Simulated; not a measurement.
# Li2O (111) on Ti(0001): work function and capacitance, part 2 of 3

Aim: how a film of Li2O (111) changes the work function of Ti(0001), and how thick it looks to a field.

Plane-wave DFT, PBEsol, built-in PAW.

So far, work function, upper face (eV): step 2 (the bare metal) 4.63; step 3 (25 atoms, units 1) 2.66.

## (6) Film on the metal, relaxed, 34 atoms, units 2

System of this step: 2 units of Li2O (111) on Ti(0001). The cell holds 34 atoms: 16 Ti, 12 Li and 6 O. Its edges and angles: a = 5.658 Å, b = 5.658 Å, c = 31.686 Å, α = 90.0°, β = 90.0°, γ = 120.0°. Regions: metal, 16 atoms (16 Ti); film, 18 atoms (12 Li and 6 O). Vacuum lies along c.

The next thickness, treated alike, to see whether the work function has settled and what the added layers screen.

File input.yaml:

```yaml
crystal:
  lattice:
    - [5.6583213099, 0.0, 0.0]
    - [-2.8291606562, 4.9002499864, 0.0]
    - [0.0, 0.0, 31.6862357693]
  atoms:
    - { symbol: Ti, position: [0.16666667, 0.33333333, 0.2840350007] }
    - { symbol: Ti, position: [0.16666667, 0.83333333, 0.2840350007] }
    - { symbol: Ti, position: [0.66666667, 0.33333333, 0.2840350007] }
    - { symbol: Ti, position: [0.66666667, 0.83333333, 0.2840350007] }
    - { symbol: Ti, position: [0.0, 0.0, 0.3604719586] }
    - { symbol: Ti, position: [0.0, 0.5, 0.3604719586] }
    - { symbol: Ti, position: [0.5, 0.0, 0.3604719586] }
    - { symbol: Ti, position: [0.5, 0.5, 0.3604719586] }
[... 22 atom lines left out ...]
    - { symbol: O, position: [0.8333333367, 0.3333333333, 0.6949199131] }
    - { symbol: Li, position: [0.1666666667, 0.3333333333, 0.7159649993] }
    - { symbol: Li, position: [0.4999999967, 3.3e-09, 0.7159649993] }
    - { symbol: Li, position: [0.8333333367, 0.6666666633, 0.7159649993] }
kpoints:
  mp_grid: { grid: [6, 6, 1] }
hamiltonian:
  xc: pbesol
scf:
  occupations: { method: fermi_dirac, width: 0.1 }
  convergence: { dr2_threshold: 1.0e-09 }
efield:
  axis: 3
  dipole_correction: true
  ramp_position: 0.97
  ramp_width: 0.06
relax:
  f_tol: 0.01
  max_steps: 90
  constraints: [{ sites: [0, 1, 2, 3, 4, 5, 6, 7] }]
output:
  dos: { projected: true, e_range: [-8, 6] }
  bader: true
  write_potential: true
  write_density: true
  volumetric_format: npy
  elf: true
```

Command:

```sh
$ dft run input.yaml --threads 4 --pin off --max-ram 12288MiB --backend cpu --events-out ev --progress --plain --runs-dir out
```

It took 8.1 min on 4 threads of Arm Neoverse V1, shared host; peak memory 3.5 GiB; 30 min of CPU time.

Step by step:

```csv
step,energy less that of the first step (eV),largest force component (eV/Å)
1,0.0000,2.0021
2,-0.4274,0.9400
3,-0.5875,0.1224
4,-0.6014,0.0686
5,-0.6061,0.0416
6,-0.6070,0.0138
7,-0.6070,0.0067
```

Forces are held to the 3 operations that the run works with; a distortion that breaks them can't arise in this run.

The atoms that moved most (Å):

```csv
atom,dx,dy,dz,length
Ti15,0.000,0.000,-0.435,0.435
Ti16,0.056,-0.048,-0.101,0.125
Ti13,-0.070,-0.024,-0.101,0.125
Ti14,0.014,0.072,-0.101,0.125
Li17,0.000,0.000,0.111,0.111
Li19,0.000,0.000,0.108,0.108
Ti9,0.000,0.000,0.090,0.090
Ti10,-0.046,0.001,-0.059,0.075
```

Numbers from this step:

- energy at zero smearing: -45391.7194 eV
- work function, upper face: 2.568 eV
- work function, lower face: 4.616 eV
- dipole along the normal: 0.3138 e·Å
- step between the vacuum levels: -2.048 eV

The density of states has structure finer than the step of the table below, so its rows give means over 0.5 eV, whole bins alone (the curve runs from -8 to 1.89 eV). Peaks (eV: height): -3.12: 71.5, -2.07: 53.3, -1.96: 62.3, -1.86: 61.4, -0.74: 54.2, 0.28: 54.2, 1.37: 53.2.

Density of states against energy, zero at the Fermi level; means over each step:

```csv
energy (eV),density of states (states/eV a cell)
-6.5,0
-6.0,0.108
-5.5,1.02
-5.0,1.48
-4.5,2.58
-4.0,5.37
-3.5,12.2
-3.0,22.6
-2.5,28.1
-2.0,43.0
-1.5,19.9
-1.0,23.5
-0.5,22.5
0.0,31.2
0.5,32.8
1.0,26.7
1.5,28.7
```

Projected DOS per atom over height of the atomic layer and energy from the Fermi level. Layers: Ti4 Ti4 Ti4 Ti4 Li3 O3 Li3 Li3 O3 Li3 from below.

Values in states/eV, 22 rows by 10 columns, each cell a mean:
```
1.69 1.44 1.17 1.27 0.04 0.03 0.00 0.01 0.02 0.10
1.21 1.45 1.72 1.70 0.04 0.03 0.00 0.00 0.00 0.00
1.84 1.72 1.84 1.94 0.06 0.05 0.00 0.00 0.00 0.00
2.57 1.51 1.24 2.06 0.10 0.11 0.01 0.00 0.01 0.00
2.34 1.24 1.17 1.95 0.09 0.15 0.00 0.00 0.01 0.00
1.39 1.63 1.33 1.34 0.03 0.12 0.00 0.00 0.01 0.00
1.52 1.17 1.23 1.45 0.01 0.11 0.00 0.00 0.01 0.00
0.96 0.95 0.98 0.98 0.01 0.51 0.00 0.00 0.56 0.00
1.07 1.33 1.42 1.15 0.05 2.92 0.01 0.01 3.97 0.07
0.65 1.00 1.08 0.80 0.09 3.32 0.06 0.05 3.05 0.09
0.38 0.55 0.65 0.41 0.10 1.79 0.09 0.08 1.94 0.07
0.24 0.24 0.20 0.28 0.11 1.86 0.16 0.16 1.65 0.07
0.25 0.26 0.31 0.29 0.14 1.21 0.11 0.10 0.89 0.07
0.12 0.15 0.13 0.15 0.01 0.06 0.00 0.01 0.03 0.00
0.12 0.18 0.16 0.15 0.01 0.01 0.00 0.00 0.00 0.00
0.04 0.10 0.10 0.06 0.00 0.00 0.00 0.00 0.00 0.00
0.03 0.09 0.09 0.04 0.00 0.00 0.00 0.00 0.00 0.00
0.00 0.01 0.01 0.01 0.00 0.00 0.00 0.00 0.00 0.00
0.00 0.00 0.00 0.00 0.00 0.00 0.00 0.00 0.00 0.00
0.00 0.00 0.00 0.00 0.00 0.00 0.00 0.00 0.00 0.00
0.00 0.00 0.00 0.00 0.00 0.00 0.00 0.00 0.00 0.00
0.00 0.00 0.00 0.00 0.00 0.00 0.00 0.00 0.00 0.00
```
Columns: height of the atomic layer (Å) from 9 to 22.7 (not evenly spaced); rows upwards: energy from the Fermi level (eV) from -7.95 to 1.84.

Electrostatic potential energy in the ca plane at fractional y = 0.000, with atoms of Ti and Li and O within 0.2 Å of it. With pseudopotentials it is smooth inside the atoms' cores, unlike the true potential.

Ten even steps from '0' (-34 eV) to '9' (7 eV), each cell a mean:
```
99997200037999965899767999999999999999999999
78888511258999600288413799999999999999999999
56788866689999500188302699999999999999999999
45789888899999832599645899999999999999999999
66788767899999999999888999999999999999999999
88886212689987689999999866899999999999999999
99873000378873248999999622589999999999999999
99972000278861038999998510489999999999999999
88874101489985468999999744689999999999999999
67887545789998889999999988999999999999999999
44788888899999998668997579999999999999999999
44689988899999986226971018999999999999999999
66788765689999985115960008999999999999999999
88898410158999997447984149999999999999999999
99997200037999999889999999999999999999999999
```
Columns run along c (16.0 Å, from fractional 0.43 to 0.94 of the cell; values clipped at the 3rd and 97th percentile), rows up along a (5.7 Å). Atoms in or near the plane, at fractional coordinates: Ti at (0.51, 0.99), Ti at (0.50, 0.50), Li at (0.59, 0.50), O at (0.61, 0.84), Li at (0.63, 0.17), Li at (0.68, 0.84), O at (0.70, 0.17), Li at (0.72, 0.50).

ELF in the ca plane at fractional y = 0.000, with atoms of Ti and Li and O within 0.2 Å of it. It is the smooth field of the valence electrons, not physical close to the nuclei.

Ten even steps from '0' (0.00 × 1e-1) to '9' (9.76 × 1e-1), each cell a mean:
```
53542455565244254001478886100023321000000000
45412321234225652002577577238600000000000000
11123211112321211112586477149810000000000000
22244212212432123211478786214200000000000000
11123211112221113310246775100000000000000000
45422322232245421210011332000000100000000000
53541455653353541100784000000007950000000000
41441466663441451101996000000019970000000000
55531333442255531210351000001103420000000000
23212211122123212320000000014553111000000000
21234112212322234531000011036888653210000000
21233113312442223421000188137757864210000000
23212211112312221110000299237737864210000000
55531333344225652000111023037878764210000000
40452566675244155001246531014677643100000000
```
Columns run along c (16.0 Å, from fractional 0.35 to 0.86 of the cell), rows up along a (5.7 Å). Atoms in or near the plane, at fractional coordinates: Ti at (0.36, 0.00), Ti at (0.36, 0.50), Ti at (0.51, 0.99), Ti at (0.50, 0.50), Li at (0.59, 0.50), O at (0.61, 0.84), Li at (0.63, 0.17), Li at (0.68, 0.84), O at (0.70, 0.17), Li at (0.72, 0.50).

Valence density in the ca plane at fractional y = 0.000, with atoms of Ti and Li and O within 0.2 Å of it. It is the smooth field of the valence electrons, not physical close to the nuclei.

Ten even steps from '0' (0.00 × 1e0 e/Å³) to '9' (9.77 × 1e0 e/Å³), each cell a mean:
```
58510000000016961000001110000000000000000000
12100000000002320000014530014200000000000000
00000000000000000000015630016400000000000000
00000000000000000000002310001000000000000000
00000000000000000000000000000000000000000000
12100000000012100000000000000000000000000000
58510000000158610000241000000003400000000000
79720000000169720000362000000004610000000000
35300000000035310000010000000001100000000000
01000000000001000000000000000000000000000000
00000000000000000000000000000111000000000000
00000000000000000000000034000353000000000000
01000000000000000000000056101474100000000000
35300000000002420000000011000232000000000000
79720000000017961000000000000000000000000000
```
Columns run along c (16.0 Å, from fractional 0.35 to 0.86 of the cell), rows up along a (5.7 Å). Atoms in or near the plane, at fractional coordinates: Ti at (0.36, 0.00), Ti at (0.36, 0.50), Ti at (0.51, 0.99), Ti at (0.50, 0.50), Li at (0.59, 0.50), O at (0.61, 0.84), Li at (0.63, 0.17), Li at (0.68, 0.84), O at (0.70, 0.17), Li at (0.72, 0.50).

The relaxation took 7 steps and lowered the energy by 0.61 eV; the largest force on the free atoms ends at 0.0067 eV/Å.

The work function is now 2.57 eV, -2.06 eV from the bare metal.

## (7) Single point, 34 atoms, units 2, field 0.1 V/Å

File input.yaml:

```yaml
crystal:
  lattice:
    - [5.6583213037, 7.0e-10, 0.0]
    - [-2.8291606525, 4.9002499914, 0.0]
    - [0.0, 0.0, 31.6862357693]
  atoms:
    - { symbol: Ti, position: [0.1666666667, 0.3333333333, 0.2840350007] }
    - { symbol: Ti, position: [0.1666666667, 0.8333333333, 0.2840350007] }
    - { symbol: Ti, position: [0.6666666667, 0.3333333333, 0.2840350007] }
    - { symbol: Ti, position: [0.6666666667, 0.8333333333, 0.2840350007] }
    - { symbol: Ti, position: [0.0, 0.0, 0.3604719586] }
    - { symbol: Ti, position: [0.0, 0.5, 0.3604719586] }
    - { symbol: Ti, position: [0.5, 0.0, 0.3604719586] }
    - { symbol: Ti, position: [0.5, 0.5, 0.3604719586] }
    - { symbol: Ti, position: [0.1666666667, 0.3333333333, 0.4397441399] }
    - { symbol: Ti, position: [0.1585263631, 0.8334382518, 0.4350461739] }
    - { symbol: Ti, position: [0.6749118888, 0.3414736369, 0.4350461739] }
    - { symbol: Ti, position: [0.6665617482, 0.8250881112, 0.4350461739] }
    - { symbol: Ti, position: [-0.0147758165, -0.0049116581, 0.5101550781] }
    - { symbol: Ti, position: [0.0098641584, 0.5147758165, 0.5101550781] }
    - { symbol: Ti, position: [0.5, 0.0, 0.4996244027] }
    - { symbol: Ti, position: [0.5049116581, 0.4901358416, 0.5101550781] }
    - { symbol: Li, position: [0.1666666667, 0.3333333333, 0.5931862772] }
    - { symbol: Li, position: [0.5, 0.0, 0.59017202] }
    - { symbol: Li, position: [0.8333333333, 0.6666666667, 0.5930912271] }
    - { symbol: O, position: [0.1635187524, 0.6634692163, 0.6127730939] }
    - { symbol: O, position: [0.4999504639, 0.3364812476, 0.6127730939] }
    - { symbol: O, position: [0.8365307837, 4.95361e-05, 0.6127730939] }
    - { symbol: Li, position: [0.1695773498, -0.0001842577, 0.6328616722] }
    - { symbol: Li, position: [0.5001842577, 0.6697616075, 0.6328616722] }
    - { symbol: Li, position: [0.8302383925, 0.3304226502, 0.6328616722] }
    - { symbol: Li, position: [0.1648817897, 0.6648156283, 0.6751801406] }
    - { symbol: Li, position: [0.4999338386, 0.3351182103, 0.6751801406] }
    - { symbol: Li, position: [0.8351843717, 6.61614e-05, 0.6751801406] }
    - { symbol: O, position: [0.1670467385, -1.29841e-05, 0.6960482228] }
    - { symbol: O, position: [0.5000129841, 0.6670597226, 0.6960482228] }
    - { symbol: O, position: [0.8329402774, 0.3329532615, 0.6960482228] }
    - { symbol: Li, position: [0.1666666667, 0.3333333333, 0.7154335514] }
    - { symbol: Li, position: [0.5, 0.0, 0.7151330114] }
    - { symbol: Li, position: [0.8333333333, 0.6666666667, 0.7154221152] }
kpoints:
  mp_grid: { grid: [6, 6, 1] }
hamiltonian:
  xc: pbesol
scf:
  occupations: { method: fermi_dirac, width: 0.1 }
  convergence: { dr2_threshold: 1.0e-10 }
efield:
  axis: 3
  dipole_correction: true
  ramp_position: 0.97
  ramp_width: 0.06
  amplitude: 0.1
output:
  write_potential: true
  write_density: true
  volumetric_format: npy
```

Run time: 3.4 min. Hardware: 4 threads; peak memory 3.3 GiB; 13 min of CPU time.

The dipole is 0.556 e·Å.

## (8) Single point, 34 atoms, units 2, field -0.1 V/Å

input.yaml: that of step 7 with these lines changed.

```diff
@@ -52,3 +52,3 @@
   ramp_width: 0.06
-  amplitude: 0.1
+  amplitude: -0.1
 output:
```

Run time: 5 min. Hardware: 4 threads; peak memory 3.3 GiB; 18 min of CPU time.

The dipole is 0.0716 e·Å.

## (9) Film on the metal, relaxed, 43 atoms, units 3

System of this step: 3 units of Li2O (111) on Ti(0001). The cell holds 43 atoms: 16 Ti, 18 Li and 9 O. Its edges and angles: a = 5.658 Å, b = 5.658 Å, c = 34.354 Å, α = 90.0°, β = 90.0°, γ = 120.0°. Regions: metal, 16 atoms (16 Ti); film, 27 atoms (18 Li and 9 O). Vacuum lies along c.

File input.yaml:

```yaml
crystal:
  lattice:
    - [5.6583213099, 0.0, 0.0]
    - [-2.8291606562, 4.9002499864, 0.0]
    - [0.0, 0.0, 34.353594013]
  atoms:
    - { symbol: Ti, position: [0.16666667, 0.33333333, 0.2619813227] }
    - { symbol: Ti, position: [0.16666667, 0.83333333, 0.2619813227] }
    - { symbol: Ti, position: [0.66666667, 0.33333333, 0.2619813227] }
    - { symbol: Ti, position: [0.66666667, 0.83333333, 0.2619813227] }
    - { symbol: Ti, position: [0.0, 0.0, 0.3324833921] }
    - { symbol: Ti, position: [0.0, 0.5, 0.3324833921] }
    - { symbol: Ti, position: [0.5, 0.0, 0.3324833921] }
    - { symbol: Ti, position: [0.5, 0.5, 0.3324833921] }
[... 31 atom lines left out ...]
    - { symbol: O, position: [0.8333333367, 0.6666666633, 0.7186076206] }
    - { symbol: Li, position: [0.1666666667, 0.6666666733, 0.7380186773] }
    - { symbol: Li, position: [0.4999999967, 0.3333333433, 0.7380186773] }
    - { symbol: Li, position: [0.8333333367, 3.3e-09, 0.7380186773] }
kpoints:
  mp_grid: { grid: [6, 6, 1] }
hamiltonian:
  xc: pbesol
scf:
  occupations: { method: fermi_dirac, width: 0.1 }
  convergence: { dr2_threshold: 1.0e-09 }
efield:
  axis: 3
  dipole_correction: true
  ramp_position: 0.97
  ramp_width: 0.06
relax:
  f_tol: 0.01
  max_steps: 90
  constraints: [{ sites: [0, 1, 2, 3, 4, 5, 6, 7] }]
output:
  write_potential: true
  write_density: true
  volumetric_format: npy
```

The job ended after 9.2 min (4 threads; peak memory 3.8 GiB; 35 min of CPU time).

Step by step:

```csv
step,energy less that of the first step (eV),largest force component (eV/Å)
1,0.0000,2.0025
2,-0.4286,0.9389
3,-0.5910,0.1212
4,-0.6063,0.0697
5,-0.6120,0.0182
6,-0.6125,0.0092
```

Forces are held to the 3 operations that the run works with; a distortion that breaks them can't arise in this run.

The atoms that moved most (Å):

```csv
atom,dx,dy,dz,length
Ti15,0.000,0.000,-0.432,0.432
Ti14,0.015,0.069,-0.104,0.126
Ti13,-0.068,-0.022,-0.104,0.126
Ti16,0.053,-0.048,-0.104,0.126
Li17,0.000,0.000,0.116,0.116
Li19,0.000,0.000,0.113,0.113
Ti9,0.000,0.000,0.090,0.090
Ti10,-0.045,0.001,-0.059,0.075
```

Running mean over 2.422 and then 2.667 Å of the planar mean; the ramp of the sawtooth is left out. Table of electron's electrostatic potential energy less the Fermi level by z:

```csv
z (Å),electron's electrostatic potential energy less the Fermi level (eV)
4,4.61
5,4.55
6,4.02
7,1.46
8,-2.68
9,-6.03
10,-6.98
11,-6.99
12,-7.05
13,-7.14
14,-7.44
15,-7.55
16,-6.66
17,-4.14
18,-2.35
19,-2.15
20,-2.82
21,-2.99
22,-3.00
23,-3.03
24,-2.95
25,-2.13
26,-0.229
27,1.65
28,2.47
29,2.57
30,2.57
31,2.58
```

The relaxation took 6 steps and lowered the energy by 0.61 eV; the largest force on the free atoms ends at 0.0092 eV/Å.

By hand: a sheet of dipoles makes a step −p/(ε₀A) in the electron's potential. With e/ε₀ = 180.95 V·Å, p = 0.3127 e·Å and A = 27.73 Å², that is −180.95 × (0.3127) / 27.73 = -2.041 eV, and the two vacuum levels of the run differ by -2.041 eV.

The work function is now 2.58 eV, -2.05 eV from the bare metal.

## (10) Atoms held, 43 atoms, units 3, field 0.1 V/Å

File input.yaml:

```yaml
crystal:
  lattice:
    - [5.6583213037, 7.0e-10, 0.0]
    - [-2.8291606525, 4.9002499914, 0.0]
    - [0.0, 0.0, 34.353594013]
  atoms:
    - { symbol: Ti, position: [0.1666666667, 0.3333333333, 0.2619813227] }
    - { symbol: Ti, position: [0.1666666667, 0.8333333333, 0.2619813227] }
    - { symbol: Ti, position: [0.6666666667, 0.3333333333, 0.2619813227] }
    - { symbol: Ti, position: [0.6666666667, 0.8333333333, 0.2619813227] }
    - { symbol: Ti, position: [0.0, 0.0, 0.3324833921] }
    - { symbol: Ti, position: [0.0, 0.5, 0.3324833921] }
    - { symbol: Ti, position: [0.5, 0.0, 0.3324833921] }
    - { symbol: Ti, position: [0.5, 0.5, 0.3324833921] }
    - { symbol: Ti, position: [0.1666666667, 0.3333333333, 0.4056060559] }
    - { symbol: Ti, position: [0.1587516925, 0.8334730316, 0.4012603292] }
    - { symbol: Ti, position: [0.6747213391, 0.3412483075, 0.4012603292] }
    - { symbol: Ti, position: [0.6665269684, 0.8252786609, 0.4012603292] }
    - { symbol: Ti, position: [-0.0141812327, -0.0044259389, 0.470474128] }
    - { symbol: Ti, position: [0.0097552938, 0.5141812327, 0.470474128] }
    - { symbol: Ti, position: [0.5, 0.0, 0.4609091687] }
    - { symbol: Ti, position: [0.5044259389, 0.4902447062, 0.470474128] }
    - { symbol: Li, position: [0.1666666667, 0.3333333333, 0.547287114] }
    - { symbol: Li, position: [0.5, 0.0, 0.5445656031] }
    - { symbol: Li, position: [0.8333333333, 0.6666666667, 0.5472047805] }
    - { symbol: O, position: [0.1636902838, 0.6636780093, 0.5654309914] }
    - { symbol: O, position: [0.4999877256, 0.3363097162, 0.5654309914] }
    - { symbol: O, position: [0.8363219907, 1.22744e-05, 0.5654309914] }
    - { symbol: Li, position: [0.1695703952, -0.0001880623, 0.5839517628] }
    - { symbol: Li, position: [0.5001880623, 0.6697584575, 0.5839517628] }
    - { symbol: Li, position: [0.8302415425, 0.3304296048, 0.5839517628] }
    - { symbol: Li, position: [0.1649314639, 0.664866595, 0.6229802517] }
    - { symbol: Li, position: [0.4999351311, 0.3350685361, 0.6229802517] }
    - { symbol: Li, position: [0.835133405, 6.48689e-05, 0.6229802517] }
    - { symbol: O, position: [0.1671420543, -1.38699e-05, 0.6419265997] }
    - { symbol: O, position: [0.5000138699, 0.6671559242, 0.6419265997] }
    - { symbol: O, position: [0.8328440758, 0.3328579457, 0.6419265997] }
    - { symbol: Li, position: [0.1666666667, 0.3333333333, 0.6611109275] }
    - { symbol: Li, position: [0.5, 0.0, 0.6609041702] }
    - { symbol: Li, position: [0.8333333333, 0.6666666667, 0.6611067635] }
    - { symbol: Li, position: [0.1670361517, -7.1296e-06, 0.6994216434] }
    - { symbol: Li, position: [0.5000071296, 0.6670432813, 0.6994216434] }
    - { symbol: Li, position: [0.8329567187, 0.3329638483, 0.6994216434] }
    - { symbol: O, position: [0.1666666667, 0.3333333333, 0.7188302676] }
    - { symbol: O, position: [0.5, 0.0, 0.7188498864] }
    - { symbol: O, position: [0.8333333333, 0.6666666667, 0.7188295908] }
    - { symbol: Li, position: [0.1665767522, 0.66657707, 0.7366449466] }
    - { symbol: Li, position: [0.5000003179, 0.3334232478, 0.7366449466] }
    - { symbol: Li, position: [0.83342293, -3.179e-07, 0.7366449466] }
kpoints:
  mp_grid: { grid: [6, 6, 1] }
hamiltonian:
  xc: pbesol
scf:
  occupations: { method: fermi_dirac, width: 0.1 }
  convergence: { dr2_threshold: 1.0e-10 }
efield:
  axis: 3
  dipole_correction: true
  ramp_position: 0.97
  ramp_width: 0.06
  amplitude: 0.1
output:
  write_potential: true
  write_density: true
  volumetric_format: npy
```

The job ended after 6.1 min (4 threads; peak memory 4 GiB).

The dipole is 0.581 e·Å.

[end of part 2 of 3]

[Logs are printed without paths, hosts, clocks, repeated set-up lines and the standing remarks that a program may print on its own settings, such as how far it seeks lower states.]

[Hosts, paths, dates, database ids (printed as entryN), source tags and the programs' standing remarks are cut or masked in the printed files.]

[Maps of the electrostatic potential energy from the program leave out the sawtooth potential of an applied field or a dipole correction, so their vacuum need not be flat; planar profiles and work functions include it.]
